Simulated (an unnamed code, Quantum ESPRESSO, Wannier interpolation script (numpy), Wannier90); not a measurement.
# Turning the moments of 1 ML V on Au(001), 1 substrate layers

Aim: see how the Hall vector of 1 ML V on Au(001), 1 substrate layers follows the direction of the moments.

Method: PBE, plane waves, spinors with spin–orbit coupling; Wannier interpolation on the unnamed code's states.

### Step 1. The structure

The cell holds 2 atoms: 1 Au and 1 V. Its edges and angles: a = 2.878 Å, b = 2.878 Å, c = 15.892 Å, α = 90.0°, β = 90.0°, γ = 90.0°. pseudomorphic film on a typed substrate lattice, hard-sphere layer spacings, unrelaxed, 14 A of vacuum. Vacuum lies along c.

 

### Step 2. The state with spin–orbit coupling, the unnamed code

Without spin–orbit coupling the anomalous Hall conductivity of a collinear magnet vanishes, so the run uses two-component states. It also sets the energy scale for the windows of the Wannier step. With the coupling on, the direction of the moments lowers the symmetry and decides which components may be finite. A path through the zone is solved too, as a test for the model.

Starting order: parallel moments, majority spin along (0.00, 0.00, 1.00).

input.yaml

```yaml
crystal:
  lattice:
    - [2.877925, 0.0, 0.0]
    - [0.0, 2.877925, 0.0]
    - [0.0, 0.0, 15.89246]
  atoms:
    - { symbol: Au, position: [0.0, 0.0, 0.44046] }
    - { symbol: V, position: [0.5, 0.5, 0.55954], spin: 1.5, spin_axis: [0.0, 0.0, 1.0] }
kpoints:
  mp_grid: { grid: [7, 7, 1] }
  band_path:
    path: [[0.0, 0.0, 0.0], [0.0, 0.5, 0.0], [0.5, 0.5, 0.0], [0.0, 0.0, 0.0]]
    npoints: 15
scf:
  occupations: { method: fermi_dirac, width: 0.05 }
  n_extra_bands: 22
  max_iter: 120
hamiltonian:
  xc: pbe
  pseudopotentials: { kind: nc_fr }
magnetization:
  noncollinear: true
  spin_orbit: true
basis:
  ecutwfc: 910.0
output:
  write_bands: true
  eigenvalues: true
checkpoint:
  write: ck
```

Started as:

```
$ dft run input.yaml --threads 2 --pin off --max-ram 6144MiB --backend cpu --events-out ev --progress --plain --runs-dir out
```

Numbers of over 12 decimals in the logs are rounded to 6 here.

Log:

```text
Warning: basis.ecutwfc = 910 eV is below the records' recommended 1142.878222 eV, and the density's cutoff is lower with it unless basis.ecutrho_ratio is high enough to keep the records' density cutoff: compare with a run at a higher cutoff
scf.n_extra_bands = 22 over 32 filled bands (N_el = 32.0): the run solves 54 bands
Engine: dft, aarch64-unknown-linux-gnu
Pseudopotentials: kind: nc_fr
[...]
k-point 0: bands = [... 28 lower, -1.0897, -1.0012, -0.3893, 0.2663, 1.5053, 1.5864, 1.6069, 2.0440, ... 18 higher]
  k-point 1: bands = [... 28 lower, -0.8415, -0.7959, 0.0413, 0.3247, 1.1019, 1.5913, 1.8016, 1.8741, ... 18 higher]
  k-point 2: bands = [... 28 lower, -0.6720, -0.2454, 0.4150, 0.9263, 1.3981, 1.5059, 1.6849, 2.1016, ... 18 higher]
  k-point 9: bands = [... 28 lower, 0.5008, 0.6964, 1.3168, 1.7481, 1.9614, 2.4241, 2.9635, 3.8985, ... 18 higher]
[key lines of the parts left out:]
SCF converged after 23 iterations
Magnetization: |M| = 3.1573 μB,  M = (-0.0000, -0.0000, +3.1573) μB
Free energy (F): -6025.483248 eV
Fermi energy:    1.219989 eV
```

The job ended after 1.8 min (2 threads of Arm Neoverse V2, shared host; peak memory 1.3 GiB; 3.5 min of CPU time).

Numbers from this step:

```yaml
fermi_energy: 1.220 eV
magnetization: 3.157 μB
```

The run ends ferromagnetic, in the typed pattern.

The cutoff lies under the one recommended for these potentials, to save time; total energies need not be converged at it.

### Step 3. Overlaps and projections

Hall sums need up to millions of k-points, far too many to solve directly. Wannier functions carry the Hamiltonian from a coarse mesh to any point. States in the frozen window are kept exactly on the mesh, and the wide outer window gives the s and p orbitals states to project on.

Trial orbitals: Au 6s, Au 6p, Au 5d, V 4s, V 4p and V 3d (36 spinor functions). The windows are counted from the Fermi energy of the run before: outer to 38.0 eV above it, frozen to 3.0 eV.

input.yaml, the sections that differ from step 2:

```yaml
kpoints:
  mp_grid: { grid: [7, 7, 1] }
checkpoint:
  read: ck
  post_process_only: true
output:
  wannier:
    kmesh: [5, 5, 1]
    projections:
      - { species: Au, l: s, shell: 6 }
      - { species: Au, l: p, shell: 6 }
      - { species: Au, l: d, shell: 5 }
      - { species: V, l: s, shell: 4 }
      - { species: V, l: p, shell: 4 }
      - { species: V, l: d, shell: 3 }
    seedname: w
    disentanglement:
      window: [-6.59, 39.22]
      frozen_window: [-6.59, 4.22]
      conv_tol: 1.0e-07
      mix: 0.5
    minimise: true
    conv_tol: 1.0e-05
    max_iter: 1500
    write_tb: true
    ahc: { kmesh: [15, 15, 1], sigma_tolerance_s_per_cm: 10.0 }
# crystal, scf, hamiltonian, magnetization, basis: as in step 2
```

Log:

```text
[...]
Au: the file doesn't list 6p, so it is added from the neutral free atom
V: the file doesn't list 4p, so it is added from the neutral free atom
[...]
Crystal: 2 atoms, lattice volume = 131.629 Å³
Basis set: ecut = 910 eV, 8111 PW (Γ)
Bands: 54, of which v1, the nominal top of the filled ones, is band 32 counted from 1 (31 counted from 0)
Symmetry: 4 space group operations + 4 with time reversal
[...]
WARN: <dir> 240 periodic images of 240 elements of H(R) lie 4.88e-4 to 1.95e-3 Å beyond their element's nearest image, near the 9.77e-4 Å window within which an element is shared among its images; whether they share it moves the interpolated H(k) by 2.5e-2 eV (Frobenius norm, root mean square over the Brillouin zone); at the model's own mesh points H(k) does not change
[key lines of the parts left out:]
Magnetization: |M| = 3.1573 μB,  M = (-0.0000, -0.0000, +3.1573) μB
Free energy (F): -6025.483248 eV
Fermi energy:    1.219989 eV
```

It took 6.9 min on 2 threads; peak memory 2.2 GiB.

Read from the output:

| Item | Value |
| --- | --- |
| gauge-invariant spread | 29.57 Å² |
| total spread | 34.53 Å² |
| line searches of the spread | 71 |
| subspace iterations | 2103 |
| mean miss of frozen states between mesh points | 0.01325 eV |

The run warns that some states missed the solver's threshold; the test on the path below shows whether that reached the model.

### Step 4. Sums over the zone

Now the model is summed over the zone. Several meshes show the convergence; the finer ones use the symmetry of the state to skip equivalent points.

A script picks the subspace from the projections, lowers the spread by a short descent, and takes spin and orbital operators from the orthonormalised projections. Pairs of states closer than 0.02 eV are damped in the spin and orbital sums (the key broadening serves the optics alone). Meshes are rounded to multiples of the Wannier mesh, and the results are averaged over the point group, which imposes its zeros and equalities. The tops of the windows are set anew from the energies on the Wannier mesh. The key l_leaves_out drops the listed p shells from the orbital operator. The cell holds 15.9 Å along the normal, vacuum included. Logs give S/cm of that cell; tables and results give the sheet's conductance, and components with a current or field along the normal have no meaning. The axis is that of the majority spin, which the programs print as a positive magnetization.

berry.in

```
seed = w
model = projections
fermi_energy = 1.21999
temperature = 300
threads = 2
electrons = 16
moments = -0.000 -0.000 0.088  -0.000 -0.000 2.318
meshes = 55 55 1  120 120 1  180 180 1
reduce_mesh = true
outer_window = -6.59 38.98
frozen_window = -6.59 4.22
subspace_iterations = 15
spread_steps = 150
start = atomic
l_leaves_out = 2 5  # p shells of the metals
broadening = 0.1
plane = -0.5 -0.5 -0.0  1 0 0  0 1 0
plane_points = 61
node_window = 0.2
node_mesh = 14
tight_binding_limit = true
bands_file = bands.tsv
path = 0 0 0  0 0.5 0  0.5 0.5 0  0 0 0
check_window = 1.5
```

Started as:

```
$ python berry.py berry.in
```

Log:

```text
Wannier interpolation of Berry-phase quantities

 bands 183, functions 36, k-points 25 (5 5 1), neighbours 6
 states in the outer window: 143 to 166; frozen: 21 to 26
 subspace: Omega_I = 30.4649 A^2 after 15 iterations; least singular value of the projections 9.80e-02; spread descent 60 steps; share on the trial orbitals 0.9608
 total spread 42.4115 A^2
   n      centre (A)                     spread (A^2)
   1    0.0000    0.0000    7.6116     1.2905
   2    0.0000    0.0000    7.6325     1.2480
   3    0.0000    0.0000    5.8487     1.4990
   4    0.0000    0.0000    5.8629     1.3769
   5    0.0000    0.0000    6.5900     1.4939
   6    0.0000    0.0000    6.5968     1.4944
[...]
sums are averaged over 8 operations of the point group (4 with time reversal)
 Fermi level of the model for 16 electrons at 300 K: 1.2436 eV (+24 meV from the typed one)

 bands on the path within 1.5 eV of the Fermi level: miss against the run's own, r.m.s. 20.1 meV, largest 142 meV (701 levels)
 model ready after 8 s

 anomalous Hall conductivity at the Fermi level (S/cm)
   mesh            T = 0: yz          zx          xy    |  T: yz          zx          xy       seconds   points summed
   55   55    1          0.0         0.0        56.4  |         0.0         0.0        52.2       3.5      3025
  120  120    1          0.0         0.0       -86.7  |         0.0         0.0        56.9       2.7      2275
  180  180    1          0.0         0.0       -43.9  |         0.0         0.0        43.3       5.5      4750
 mesh 55 55 1: spin Hall z:xy x:yz y:zx     124.7       6.5     -70.6; orbital     893.0    -238.1      12.3; Nernst   0.000   0.000   1.878
 mesh 120 120 1: spin Hall z:xy x:yz y:zx     123.5       6.5     -67.5; orbital     889.2    -238.1      13.2; Nernst   0.000   0.000   1.560
 mesh 180 180 1: spin Hall z:xy x:yz y:zx     123.6       6.5     -67.4; orbital     889.4    -238.1      12.7; Nernst   0.000   0.000   1.593
 without the off-diagonal position elements, mesh 120 120 1, at T:         0.0         0.0        53.9
 largest part removed by the averaging on the shifted mesh 55 55 1 (noise of model and mesh): ahc 0, shc 6, ohc 19

 at the Fermi level, T = 300 K: states below 16.000, density of states 3.480 /eV a cell
 anomalous Nernst conductivity yz zx xy (A/(m K)):     0.000     0.000     1.593
 plasma energies xx yy zz (eV):    2.530    2.530    0.000
 spin moment of the model (muB):    0.000    0.000    3.142
 orbital moment about the atoms (muB):   0.0000   0.0000  -0.0153
 spin Hall conductivity ((hbar/e) S/cm); rows current, columns field
   x         0.0        0.0        0.0
             0.0        0.0        6.5
             0.0       67.4        0.0
   y         0.0        0.0       -6.5
             0.0        0.0        0.0
           -67.4        0.0        0.0
   z         0.0      123.6        0.0
          -123.6        0.0        0.0
             0.0        0.0        0.0
 orbital (atom-centred) Hall conductivity ((hbar/e) S/cm); rows current, columns field
   x         0.0        0.0        0.0
             0.0        0.0     -238.1
             0.0      -12.7        0.0
   y         0.0        0.0      238.1
             0.0        0.0        0.0
            12.7        0.0        0.0
   z         0.0      889.4        0.0
          -889.4        0.0        0.0
             0.0        0.0        0.0
 Berry curvature dipole D_ab:   0.0000  -0.0139   0.0000   0.0139   0.0000   0.0000   0.0000   0.0000   0.0000

[...]
curvature map on 61 x 61 points: largest |Omega| x y z (A^2)       23.0       23.0      360.2

 touching points of neighbouring bands within 0.2 eV: 0 found (1 s; the search isn't exhaustive)
    k (fractional)              lower band  E-EF (eV)  Chern number

 done after 25 s
```

Run time: 26 s. Hardware: 2 threads; peak memory 0.42 GiB.

Counting electrons on the dense mesh moves the Fermi energy by +24 meV from the typed one; the mesh and smearing of the self-consistent run and the miss of the model all enter. All sums of the script use the moved value.

The model follows the run's bands within 1.5 eV of the Fermi energy to 20 meV r.m.s. and 142 meV at worst, inside the 50 and 400 meV that were set as limits.

On the meshes from coarse to fine the Hall conductance at 300 K reads 0.214, 0.234 and 0.178 e²/h. The last step changes it by about 31 %, so the sum is not converged.

On the meshes from coarse to fine the spin Hall component z:xy at 300 K reads 0.512, 0.507 and 0.507 (hbar/e) e²/h. The last step changes it by under 1 %, so at the Fermi energy the sum has settled for this model.

T = 300 K, mesh [180, 180, 1]. Table of anomalous Hall conductivity, xy by shift of the Fermi energy, zero at the neutral filling:

shift of the Fermi energy (eV), anomalous Hall conductivity, xy (e²/h) and a bar from the least value:
```
    -1.50       0.46 ############################
    -1.40       0.49 ############################
    -1.30      -0.82 ####################
    -1.20      -1.06 ###################
    -1.10       0.77 ##############################
    -1.00      -1.67 ###############
    -0.90      -2.82 ########
    -0.80      -2.05 #############
    -0.65       0.16 ##########################
    -0.55       0.24 ###########################
    -0.45       0.17 ##########################
    -0.35      -0.23 ########################
    -0.25      -0.61 ######################
    -0.15       0.16 ##########################
    -0.05       0.67 #############################
     0.00       0.18 ##########################
     0.05      -0.30 #######################
     0.15      -2.44 ##########
     0.25      -3.33 #####
     0.35      -4.14 
     0.45      -2.15 ############
     0.55       0.15 ##########################
     0.65       0.07 ##########################
     0.80       0.43 ############################
     0.90       0.47 ############################
     1.00       0.51 ############################
     1.10       0.08 ##########################
     1.20       0.15 ##########################
     1.30       0.30 ###########################
     1.40      -0.05 #########################
     1.50      -0.38 #######################
```

T = 300 K, mesh [180, 180, 1]. Spin Hall conductivity, z:xy against shift of the Fermi energy, zero at the neutral filling:

```
shift of the Fermi energy (eV)  spin Hall conductivity, z:xy ((hbar/e) e²/h)
                         -1.50                                         0.242
                         -1.35                                         0.318
                         -1.20                                         0.716
                         -1.05                                         0.748
                         -0.95                                          1.45
                         -0.80                                         0.749
                         -0.65                                         0.411
                         -0.50                                         0.311
                         -0.35                                         0.888
                         -0.20                                          1.13
                         -0.05                                         0.445
                          0.00                                         0.507
                          0.05                                         0.602
                          0.20                                          1.31
                          0.35                                          1.52
                          0.50                                         0.306
                          0.65                                         0.407
                          0.80                                         0.485
                          0.95                                         0.473
                          1.05                                         0.369
                          1.20                                        -0.185
                          1.35                                        -0.271
                          1.50                                        -0.144
```

### Step 5. SCF on spinors, the unnamed code

The moments are set along another axis, and the chain is run anew.

Starting order: parallel moments, majority spin along (1.00, 0.00, 0.00).

input.yaml, the sections that differ from step 3:

```yaml
crystal:
  lattice:
    - [2.877925, 0.0, 0.0]
    - [0.0, 2.877925, 0.0]
    - [0.0, 0.0, 15.89246]
  atoms:
    - { symbol: Au, position: [0.0, 0.0, 0.44046] }
    - { symbol: V, position: [0.5, 0.5, 0.55954], spin: 1.5, spin_axis: [1.0, 0.0, 0.0] }
kpoints:
  mp_grid: { grid: [7, 7, 1] }
  band_path:
    path: [[0.0, 0.0, 0.0], [0.0, 0.5, 0.0], [0.5, 0.5, 0.0], [0.0, 0.0, 0.0]]
    npoints: 15
output:
  write_bands: true
  eigenvalues: true
checkpoint:
  write: ck
# scf, hamiltonian, magnetization, basis: as in step 3
```

Started as:

```
$ dft run input.yaml --threads 2 --pin off --max-ram 6144MiB --backend cpu --events-out ev --progress --plain --runs-dir out
```

Log:

```text
[...]
Crystal: 2 atoms, lattice volume = 131.629 Å³
Basis set: ecut = 910 eV, 8111 PW (Γ)
Bands: 54, of which v1, the nominal top of the filled ones, is band 32 counted from 1 (31 counted from 0)
Symmetry: 2 space group operations + 2 with time reversal
[...]
k-points: 28 of 49
Projection manifold: j_resolved (fully-relativistic pseudo-atomic orbitals)
[...]
k-point 0: bands = [... 28 lower, -1.0968, -0.9985, -0.3885, 0.2630, 1.5433, 1.5459, 1.5987, 2.0406, ... 18 higher]
  k-point 1: bands = [... 28 lower, -0.9318, -0.7852, 0.1025, 0.3373, 1.1645, 1.5619, 1.7854, 1.8803, ... 18 higher]
  k-point 2: bands = [... 28 lower, -0.7043, -0.2492, 0.4700, 0.9589, 1.4658, 1.5008, 1.6657, 2.0097, ... 18 higher]
  k-point 27: bands = [... 28 lower, -0.2024, 0.0583, 0.5644, 1.2099, 1.6851, 1.7570, 1.9482, 2.4140, ... 18 higher]
[key lines of the parts left out:]
SCF converged after 27 iterations
Magnetization: |M| = 3.1549 μB,  M = (+3.1549, -0.0000, +0.0000) μB
Free energy (F): -6025.479357 eV
Fermi energy:    1.218253 eV
```

The job ended after 3.4 min (2 threads; peak memory 1.4 GiB; 6.7 min of CPU time).

Numbers from this step:

```
Fermi energy  : 1.218 eV
magnetization : 3.155 μB
```

The run ends ferromagnetic, in the typed pattern.

(Continued in part 2 of 2.)

[Logs and program files are shortened in this print: banners, set-up blocks, solver, clock and traceback lines can be left out without a mark of their own.]

[Logs are printed without paths, hosts, clocks, repeated set-up lines and the standing remarks that a program may print on its own settings, such as how far it seeks lower states.]

[Hosts, paths, dates, database ids (printed as entryN), source tags and the programs' standing remarks are cut or masked in the printed files.]

[Where a cell is said to come from a database of computed structures, the database is the Materials Project.]

[Lattice constants of own cells that a recipe calls measured were typed without a cited source.]

[This study's Quantum ESPRESSO runs used version 7.5.]
